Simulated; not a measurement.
## Simulated STM of Au(111)-c(4x2)-Si surface alloy

Wanted: filled- and empty-state images of Au(111)-c(4x2)-Si surface alloy.

Main program and level: unnamed code; plane-wave DFT, r2SCAN, built-in PAW, in the first sound run; inputs show where later runs differ.

**1. Starting point**

The cell holds 16 atoms: 15 Au and 1 Si. Cell: a = 5.770 Å, b = 4.997 Å, c = 24.367 Å, α = 90.0°, β = 90.0°, γ = 90.0°. Vacuum lies along c.

**2. Relaxation**

The structure is relaxed first, because levels and dipoles at a surface follow the positions of the outer atoms.

input.yaml

```yaml
crystal:
  lattice:
    - [5.7699913345, 0.0, 0.0]
    - [0.0, 4.9969590753, 0.0]
    - [0.0, 0.0, 24.3667672949]
  atoms:
    - { symbol: Au, position: [0.0, 0.0, 0.3488357687] }
    - { symbol: Au, position: [0.25, 0.5, 0.3488357687] }
    - { symbol: Au, position: [0.5, 0.0, 0.3488357687] }
    - { symbol: Au, position: [0.75, 0.5, 0.3488357687] }
    - { symbol: Au, position: [0.0, 0.66666667, 0.4455079727] }
    - { symbol: Au, position: [0.25, 0.16666667, 0.4455079727] }
    - { symbol: Au, position: [0.5, 0.66666667, 0.4455079727] }
    - { symbol: Au, position: [0.75, 0.16666667, 0.4455079727] }
    - { symbol: Au, position: [0.0, 0.33333333, 0.5421801767] }
    - { symbol: Au, position: [0.25, 0.83333333, 0.5421801767] }
    - { symbol: Au, position: [0.5, 0.33333333, 0.5421801767] }
    - { symbol: Au, position: [0.75, 0.83333333, 0.5421801767] }
    - { symbol: Au, position: [0.0, 0.0, 0.6388523806] }
    - { symbol: Au, position: [0.25, 0.5, 0.6388523806] }
    - { symbol: Au, position: [0.5, 0.0, 0.6388523806] }
    - { symbol: Si, position: [0.75, 0.5, 0.6511642313] }
kpoints:
  mp_grid: { grid: [5, 6, 1] }
hamiltonian:
  xc: r2scan
scf:
  occupations: { method: fermi_dirac, width: 0.1 }
  convergence: { dr2_threshold: 1.0e-08 }
efield:
  axis: 3
  dipole_correction: true
  ramp_position: 0.97
  ramp_width: 0.06
relax:
  f_tol: 0.015
  max_steps: 90
  constraints: [{ sites: [0, 1, 2, 3, 4, 5, 6, 7] }]
output:
  write_potential: true
  write_density: true
  volumetric_format: npy
```

Run with:

```sh
$ dft run input.yaml --threads 4 --pin off --max-ram 12288MiB --backend cpu --events-out ev --progress --plain --runs-dir out
```

Numbers of over 12 decimals in the logs are rounded to 6 here.

Log:

```text
Engine: dft, x86_64-unknown-linux-gnu
Pseudopotentials: kind: paw
Pseudopotential: Au, paw, valence charge 19, recommended cutoff 500 eV (meta_gga), Au.paw
Pseudopotential: Si, paw, valence charge 4, recommended cutoff 500 eV (meta_gga), Si.paw
Functional definition: r2SCAN
  parameter k0 = 0.174
  parameter k1 = 0.065
  parameter a1 = 4.9479
  exchange = r2scan_x(k0 = k0, k1 = k1, a1 = a1)
  correlation = r2scan_c
Crystal: 16 atoms, lattice volume = 702.553 Å³
Basis set: ecut = 500 eV, 17771 PW (Γ), exchange–correlation on 180×160×720 points (64 copies of the dense FFT grid, shifted against one another)
Bands: 174, of which v1, the nominal top of the filled ones, is band 145 counted from 1 (144 counted from 0)
Symmetry: 2 space group operations
Space group: Pm (ITA 6), of the structure as read, at distance tolerance 8.9e-5 Å
k-points: 12 of 30 (time reversal used)
Non-local potential: Au, projectors of the file, l = 0: 3, l = 1: 2, l = 2: 2, l = 3: 1
Non-local potential: Si, projectors of the file, l = 0: 2, l = 1: 2, l = 2: 2
PAW form: soft (Blöchl's): semilocal exchange-correlation on the pseudo side does not see the compensation charge
PAW frozen core: Au, regenerated for the run's functional (the file was generated under x = pbe(κ = 0.804, μ = 0.219515), c = pbe(β = 0.066725))
PAW frozen core: Si, regenerated for the run's functional (the file was generated under x = pbe(κ = 0.804, μ = 0.219515), c = pbe(β = 0.066725))
PAW one-centre angular grid: Au, 590 points (default); XC on 160 Gauss nodes
PAW one-centre angular grid: Si, 302 points (default); XC on 160 Gauss nodes
Initial density: superposition of atomic densities (neutral atoms: chi_scale 0, normalization atom), corrected by the library's trained network
Initial wavefunctions: pseudopotential atomic-orbital guess
Functional: x = r2scan, c = r2scan; τ floored in thin density (d = 2e-4 eV/Å³)
SCF iter   1: F=—  HF=-198087.845631 eV  |F-HF|=—  |Δ(HF+E_count)|=         —  Δρ=9.17e-3  dr2=1.10e0  dr2_τ=5.66e-2  ethr=1.77e-3  p=0.036 e·Å  D=9.30e-3 V/Å  ΔV_dip=-0.23 eV  dr2_dipole=3.21e-4  V_vac-E_F(+/−)=4.74/4.97 eV  ⟨swp⟩=7.0  Hψ=8382  notcnv=0  defer=151
efield: sawtooth ramp at fractional position 0.9700 (set: `efield.ramp_position`, or a place that a band, a saddle search or an elastic batch's reference lends), width 0.0600; the density the first Hamiltonian is built on has a dipole p = 0.036 e·Å; the dipole correction subtracts the counter field D = 9.30e-3 V/Å, which shifts the + side's vacuum level by -0.23 eV against the − side's; the planar-averaged density in the ramp window peaks in size at 2.0e-5 e/Å³
preconditioner: auto → LDOS  [metal: Δε(μ)=0.095 eV  Ē_g=9.223 eV  σ=0.100 eV  W_gap=0.23  n_scr=148 (ndim 8)  ℏωp=18.2 eV  f_vac=0.563  D(μ)=4.83/eV (n_scr^D=10)  β→1.0]
SCF iter   2: F=—  HF=-198087.990434 eV  |F-HF|=—  |Δ(HF+E_count)|=   1.45e-1  Δρ=1.04e-2  dr2=8.05e-1  dr2_τ=9.16e-2  ethr=3.80e-4  p=0.032 e·Å  D=8.14e-3 V/Å  ΔV_dip=-0.20 eV  dr2_dipole=6.08e-5  V_vac-E_F(+/−)=4.90/5.10 eV  ⟨swp⟩=2.8  Hψ=4178  notcnv=0  defer=198
SCF iter   3: F=—  HF=-198087.759683 eV  |F-HF|=—  |Δ(HF+E_count)|=   2.31e-1  Δρ=8.88e-4  dr2=8.35e-3  dr2_τ=1.14e-3  ethr=2.79e-4  p=0.033 e·Å  D=8.58e-3 V/Å  ΔV_dip=-0.21 eV  dr2_dipole=3.57e-5  V_vac-E_F(+/−)=4.89/5.10 eV  ⟨swp⟩=2.8  Hψ=3906  notcnv=0  defer=198
SCF iter   4: F=—  HF=-198087.761450 eV  |F-HF|=—  |Δ(HF+E_count)|=   1.77e-3  Δρ=3.73e-4  dr2=2.22e-3  dr2_τ=1.41e-4  ethr=2.89e-6  p=0.035 e·Å  D=9.00e-3 V/Å  ΔV_dip=-0.22 eV  dr2_dipole=1.75e-5  V_vac-E_F(+/−)=4.93/5.15 eV  ⟨swp⟩=2.8  Hψ=4182  notcnv=0  defer=198
SCF iter   5: F=—  HF=-198087.761035 eV  |F-HF|=—  |Δ(HF+E_count)|=   4.15e-4  Δρ=1.46e-4  dr2=1.29e-4  dr2_τ=1.04e-5  ethr=7.67e-7  p=0.033 e·Å  D=8.60e-3 V/Å  ΔV_dip=-0.21 eV  dr2_dipole=3.88e-8  V_vac-E_F(+/−)=4.93/5.14 eV  ⟨swp⟩=2.0  Hψ=2922  notcnv=0  defer=198
SCF iter   6: F=—  HF=-198087.761085 eV  |F-HF|=—  |Δ(HF+E_count)|=   5.05e-5  Δρ=3.36e-5  dr2=1.66e-5  dr2_τ=1.41e-6  ethr=4.47e-8  p=0.033 e·Å  D=8.59e-3 V/Å  ΔV_dip=-0.21 eV  dr2_dipole=7.46e-7  V_vac-E_F(+/−)=4.93/5.14 eV  ⟨swp⟩=3.1  Hψ=3885  notcnv=0  defer=198
SCF iter   7: F=—  HF=-198087.760716 eV  |F-HF|=—  |Δ(HF+E_count)|=   3.70e-4  Δρ=1.42e-5  dr2=1.75e-6  dr2_τ=1.21e-7  ethr=5.75e-9  p=0.033 e·Å  D=8.55e-3 V/Å  ΔV_dip=-0.21 eV  dr2_dipole=5.46e-8  V_vac-E_F(+/−)=4.93/5.14 eV  ⟨swp⟩=2.0  Hψ=2965  notcnv=0  defer=198
SCF iter   8: F=—  HF=-198087.760716 eV  |F-HF|=—  |Δ(HF+E_count)|=   4.07e-7  Δρ=4.28e-6  dr2=8.79e-8  dr2_τ=7.04e-9  ethr=6.06e-10  p=0.033 e·Å  D=8.54e-3 V/Å  ΔV_dip=-0.21 eV  dr2_dipole=2.82e-9  V_vac-E_F(+/−)=4.93/5.14 eV  ⟨swp⟩=2.0  Hψ=2923  notcnv=0  defer=198
SCF iter   9: F=—  HF=-198087.760716 eV  |F-HF|=—  |Δ(HF+E_count)|=   1.68e-7  Δρ=1.37e-6  dr2=2.51e-8  dr2_τ=2.23e-9  ethr=3.46e-12  p=0.033 e·Å  D=8.53e-3 V/Å  ΔV_dip=-0.21 eV  dr2_dipole=9.33e-10  V_vac-E_F(+/−)=4.93/5.14 eV  ⟨swp⟩=11.2  Hψ=15908  notcnv=0
SCF iter  10: F=-198087.760716 eV  HF=-198087.760716 eV  |F-HF|=3.46e-9  |Δ(HF+E_count)|=   9.08e-9  Δρ=4.14e-7  dr2=1.66e-9  dr2_τ=1.47e-10  ethr=3.46e-12  p=0.033 e·Å  D=8.53e-3 V/Å  ΔV_dip=-0.21 eV  dr2_dipole=1.17e-11  V_vac-E_F(+/−)=4.93/5.14 eV  ⟨swp⟩=9.8  Hψ=14226  notcnv=0
SCF 1 converged in 10 iterations: F = -198087.760716 eV  dr2 = 1.66e-9
  greatest PAW one-centre occupation: 1.003 electrons in one spin orbital (limit 2), on the Au atom at site 14 (counted from 0), in its partial waves of l = 0
relax step   1: F+E_penalty+E_count = -198087.76071620 eV  Δ(F+E_penalty+E_count) = +0.000e0 eV  max|allowed force component| = 7.086e-1 eV/Å  Δτ_max = 0.0000 Å  (10 SCF iters, accepted)
Initial density: handed on by an earlier stage of this run
Initial wavefunctions: those handed on with the density
iter 1 solved again at ethr=5.26e-5 eV; its pass at ethr=3.10e-3 eV (dr2=1.52e-1 eV) is discarded
SCF iter   1: F=—  HF=-198085.490941 eV  |F-HF|=—  |Δ(HF+E_count)|=         —  Δρ=3.48e-3  dr2=1.49e-1  dr2_τ=1.17e1  ethr=5.26e-5  p=0.033 e·Å  D=8.53e-3 V/Å  ΔV_dip=-0.21 eV  dr2_dipole=1.09e-2  V_vac-E_F(+/−)=4.94/5.15 eV  ⟨swp⟩=2.0  Hψ=8521  notcnv=0  defer=174
[...]
SCF 15 converged in 9 iterations: F = -198088.134722 eV  dr2 = 1.40e-9
relax step  15: F+E_penalty+E_count = -198088.13472166 eV  Δ(F+E_penalty+E_count) = -4.383e-4 eV  max|allowed force component| = 4.885e-3 eV/Å  Δτ_max = 0.0165 Å  (9 SCF iters, accepted)
NSCF: frozen V_eff on 12 k-points
the band table was solved once a step of the walk had ended and its energy, with any forces and stress, was formed, with the checks that follow a solve (10856 applications of the Hamiltonian). They found nothing against the state; the energy, forces and stress were not computed again (output.eigenvalues in the input reference)
iter 1 solved again at ethr=1.00e-12 eV; its pass at ethr=3.10e-3 eV (dr2=1.42e-9 eV) is discarded
SCF iter   1: F=—  HF=-198088.134722 eV  |F-HF|=—  |Δ(HF+E_count)|=         —  Δρ=4.11e-7  dr2=1.40e-9  dr2_τ=1.19e-10  ethr=1.00e-12  p=-0.004 e·Å  D=-9.06e-4 V/Å  ΔV_dip=0.02 eV  dr2_dipole=4.14e-11  V_vac-E_F(+/−)=5.21/5.19 eV  ⟨swp⟩=2.1  Hψ=7654  notcnv=0
efield: sawtooth ramp at fractional position 0.9700 (kept from the solve that this one continues, or follows in the run), width 0.0600; the density the first Hamiltonian is built on has a dipole p = -0.004 e·Å; the dipole correction subtracts the counter field D = -9.06e-4 V/Å, which shifts the + side's vacuum level by +0.02 eV against the − side's; the planar-averaged density in the ramp window peaks in size at 1.0e-5 e/Å³
preconditioner: auto → LDOS  [metal: Δε(μ)=0.108 eV  Ē_g=9.273 eV  σ=0.100 eV  W_gap=0.25  n_scr=148 (ndim 8)  ℏωp=18.2 eV  f_vac=0.562  D(μ)=4.78/eV (n_scr^D=10)  β→1.0]
iter 2 met the thresholds in force, and the SCF goes on: an eigenvalue changes by 3.97 meV, over its tolerance of 3.16 meV (output.eigenvalues, Limitations)
SCF iter   2: F=-198088.134722 eV  HF=-198088.134722 eV  |F-HF|=3.20e-10  |Δ(HF+E_count)|=   2.79e-9  Δρ=2.84e-7  dr2=1.37e-9  dr2_τ=6.37e-11  ethr=1.00e-12  p=-0.004 e·Å  D=-9.07e-4 V/Å  ΔV_dip=0.02 eV  dr2_dipole=6.98e-11  V_vac-E_F(+/−)=5.21/5.19 eV  ⟨swp⟩=9.0  Hψ=12897  notcnv=0
iter 3 met the thresholds in force, and the SCF goes on: an eigenvalue changes by 3.37 meV, over its tolerance of 3.16 meV (output.eigenvalues, Limitations)
SCF iter   3: F=-198088.134722 eV  HF=-198088.134722 eV  |F-HF|=8.15e-10  |Δ(HF+E_count)|=  2.91e-11  Δρ=1.23e-7  dr2=2.26e-10  dr2_τ=9.50e-12  ethr=1.00e-12  p=-0.004 e·Å  D=-9.06e-4 V/Å  ΔV_dip=0.02 eV  dr2_dipole=9.66e-13  V_vac-E_F(+/−)=5.21/5.19 eV  ⟨swp⟩=7.0  Hψ=12523  notcnv=0
Mixer restart at iter 3: flushing history
SCF iter   4: F=-198088.134722 eV  HF=-198088.134722 eV  |F-HF|=6.02e-9  |Δ(HF+E_count)|=   1.43e-9  Δρ=2.34e-7  dr2=5.53e-9  dr2_τ=3.47e-11  ethr=1.00e-12  p=-0.004 e·Å  D=-9.07e-4 V/Å  ΔV_dip=0.02 eV  dr2_dipole=7.48e-10  V_vac-E_F(+/−)=5.21/5.19 eV  ⟨swp⟩=8.5  Hψ=13778  notcnv=0
SCF 16 converged in 4 iterations: F = -198088.134722 eV  dr2 = 5.53e-9
NSCF: frozen V_eff on 12 k-points
the band table was solved once a step of the walk had ended and its energy, with any forces and stress, was formed, with the checks that follow a solve (7781 applications of the Hamiltonian). They found nothing against the state; the energy, forces and stress were not computed again (output.eigenvalues in the input reference)
WARN: The output density's exchange-correlation potential varies sharply where the density is thin. Do not read a vacuum level from v_tot or v_xc, or from such a field of the output density. On a cell that repeats whose density bears no net charge and no dipole along the vacuum's axis use v_es (v_loc + v_h of the components); under efield.dipole_correction with no amplitude use v_es + v_field, which holds any externa [...]
SCF converged after 4 iterations
an eigenvalue changed by more than its tolerance at an iteration that met the thresholds in force, so the SCF went on 2 times, its first undamped step at iteration 3: the last check found none over its tolerance
Free energy (F): -198088.134722 eV
Harris-Foulkes:  -198088.134722 eV  (|F-HF|=6.02e-9)
Internal energy: -198087.974459 eV  (E = F + TS)
E sigma→0 (E₀):  -198088.054590 eV
Entropy (-TS):   -0.160263 eV (-10.016 meV/atom)
Fermi energy:    4.450460 eV
Dipole field:    D = -0.000927 V/Å  (p = -0.003598 e·Å, saw-weighted, corrected)
Work function:   Φ+ = 5.2134 eV   Φ− = 5.1908 eV
Levels:          The Fermi level and band energies are counted from a zero that moves with the ramp; work functions are not
--- Per-component energies (eV) ---
  E_band       = -7904.879331
  E_kinetic    = 9114.722158
  E_local      = -438215.019911  (includes V_loc(G=0)·N_el)
  E_nonlocal   = 1161.916853
  E_hartree    = 214996.910779
  E_xc         = -3315.235432
  E_vxc        = -4643.306665  (∫ρ·V_xc dr)
  E_paw        = -146488.607966  (= ΣΔE_a)
  E_vpaw       = -5634.911207  (= ΣTr[D̂ρ^β])
  E_aug_tail   = 0.010623  (compensation charges beyond the density's cutoff)
  E_vtau       = 317.937573  (kinetic-family band-sum trace: ∫τ·v_τ [+ j·A + Jᵃ·Aᵃ] dr)
  E_efield     = 0.000002  (sawtooth field / dipole correction)
  E_vefield    = -0.072637  (∫n·V_field dr)
  E_ewald      = 164660.049724
  E_core_change = -2.721289  (= ΣΔE_core)
  E_smearing   = -0.160263  (= −TS)
  E_closure    = 0.000000  (closes the sum)
  Σ components = -198088.134722   (vs F -198088.134722, Δ=0.00e0)
--- Forces (eV/Å), atoms counted from 1 ---
  atom   1  Au    -0.00979146     0.01416688    -0.35791820
  atom   2  Au     0.00000000    -0.05417602    -0.37265674
  atom   3  Au     0.00979146     0.01416688    -0.35791820
  atom   4  Au     0.00000000     0.03563577    -0.28116217
  atom   5  Au    -0.12863456     0.10216795     0.34840685
  atom   6  Au     0.00000000     0.00442934     0.32187779
  atom   7  Au     0.12863456     0.10216795     0.34840685
  atom   8  Au     0.00000000    -0.22700849     0.34983411
  atom   9  Au     0.00132201     0.00066712     0.00012664
  atom  10  Au     0.00000000     0.00447386     0.00126415
  atom  11  Au    -0.00132201     0.00066712     0.00012664
  atom  12  Au     0.00000000     0.00141364     0.00151848
  atom  13  Au     0.00235555    -0.00129552     0.00039475
  atom  14  Au     0.00000000    -0.00108008    -0.00131174
  atom  15  Au    -0.00235555    -0.00129552     0.00039475
  atom  16  Si     0.00000000     0.00489346    -0.00136035
  max |Σ_I F_I| component: 2.36e-5 eV/Å
--- Band table (eV; the first three rows and the last of 12) ---
  k-point 0: bands = [... 141 lower, 4.0572, 4.3386, 4.5506, 4.6738, 4.8639, 5.2002, 5.6670, 5.9596, ... 25 higher]
  k-point 1: bands = [... 141 lower, 3.4781, 4.0115, 4.3731, 4.6371, 4.6756, 4.9364, 5.6715, 5.9465, ... 25 higher]
  k-point 2: bands = [... 141 lower, 3.5260, 3.8191, 3.9388, 4.5743, 4.6529, 5.2437, 5.6512, 5.6701, ... 25 higher]
  k-point 11: bands = [... 141 lower, 2.7527, 2.8705, 3.1051, 3.4431, 3.8063, 4.1217, 4.9703, 5.4836, ... 25 higher]
--- Relaxed structure (15 steps of the walk, 15 accepted, 0 SCFs on fresh bases) ---
  F+E_penalty+E_count = -198088.13472166 eV   max|allowed force component| = 4.885e-3 eV/Å
  atoms:
    - { symbol: Au, position: [0.0, 0.0, 0.3488357687] }
    - { symbol: Au, position: [0.25, 0.5, 0.3488357687] }
    - { symbol: Au, position: [0.5, 0.0, 0.3488357687] }
    - { symbol: Au, position: [0.75, 0.5, 0.3488357687] }
    - { symbol: Au, position: [0.0, 0.66666667, 0.445508] }
    - { symbol: Au, position: [0.25, 0.16666667, 0.445508] }
    - { symbol: Au, position: [0.5, 0.66666667, 0.445508] }
    - { symbol: Au, position: [0.75, 0.16666667, 0.445508] }
    - { symbol: Au, position: [-0.000694346, 0.335046, 0.543029] }
    - { symbol: Au, position: [0.25, 0.839826, 0.543062] }
    - { symbol: Au, position: [0.500694, 0.335046, 0.543029] }
    - { symbol: Au, position: [0.75, 0.824628, 0.553560] }
    - { symbol: Au, position: [0.00337607, 0.051132, 0.648140] }
    - { symbol: Au, position: [0.25, 0.559767, 0.646482] }
    - { symbol: Au, position: [0.496624, 0.051132, 0.648140] }
    - { symbol: Si, position: [0.75, 0.459798, 0.632328] }
```

Run time: 13 min. Hardware: 4 threads of Intel Xeon Platinum 8488C (Sapphire Rapids), shared host; peak memory 4.9 GiB; 50 min of CPU time.

Relaxation path:

| step | energy less that of the first step (eV) | largest force component (eV/Å) |
| --- | --- | --- |
| 1 | 0.0000 | 0.7086 |
| 2 | -0.2449 | 0.4814 |
| 3 | -0.3248 | 0.0800 |
| 4 | -0.3282 | 0.0308 |
| 5 | -0.3292 | 0.0503 |
| 6 | -0.3309 | 0.0733 |
| 7 | -0.3434 | 0.1429 |
| 8 | -0.3641 | 0.1520 |
| 9 | -0.3699 | 0.0473 |
| 10 | -0.3711 | 0.0148 |
| 11 | -0.3714 | 0.0144 |
| 12 | -0.3723 | 0.0296 |
| 13 | -0.3732 | 0.0457 |
| 14 | -0.3736 | 0.0389 |
| 15 | -0.3740 | 0.0049 |

Forces are held to the 2 operations that the run works with; a distortion that breaks them can't arise in this run.

The atoms that moved most (Å):

| atom | dx | dy | dz | length |
| --- | --- | --- | --- | --- |
| Si16 | 0.000 | -0.201 | -0.459 | 0.501 |
| Au14 | 0.000 | 0.299 | 0.186 | 0.352 |
| Au13 | 0.019 | 0.256 | 0.226 | 0.342 |
| Au15 | -0.019 | 0.256 | 0.226 | 0.342 |
| Au12 | 0.000 | -0.044 | 0.277 | 0.281 |
| Au10 | 0.000 | 0.032 | 0.021 | 0.039 |
| Au11 | 0.004 | 0.009 | 0.021 | 0.023 |
| Au9 | -0.004 | 0.009 | 0.021 | 0.023 |

Numbers from this step:

```
energy at zero smearing        : -198088.0546 eV
work function, upper face      : 5.213 eV
work function, lower face      : 5.191 eV
dipole along the normal        : -0.003598 e·Å
step between the vacuum levels : 0.02258 eV
```

The relaxation took 15 steps and lowered the energy by 0.37 eV; the largest force on the free atoms ends at 0.0049 eV/Å.

The work function of the upper face is 5.21 eV.

(Part 1 of 3 ends here.)

[Logs are printed without paths, hosts, clocks, repeated set-up lines and the standing remarks that a program may print on its own settings, such as how far it seeks lower states.]

[Hosts, paths, dates, database ids (printed as entryN), source tags and the programs' standing remarks are cut or masked in the printed files.]
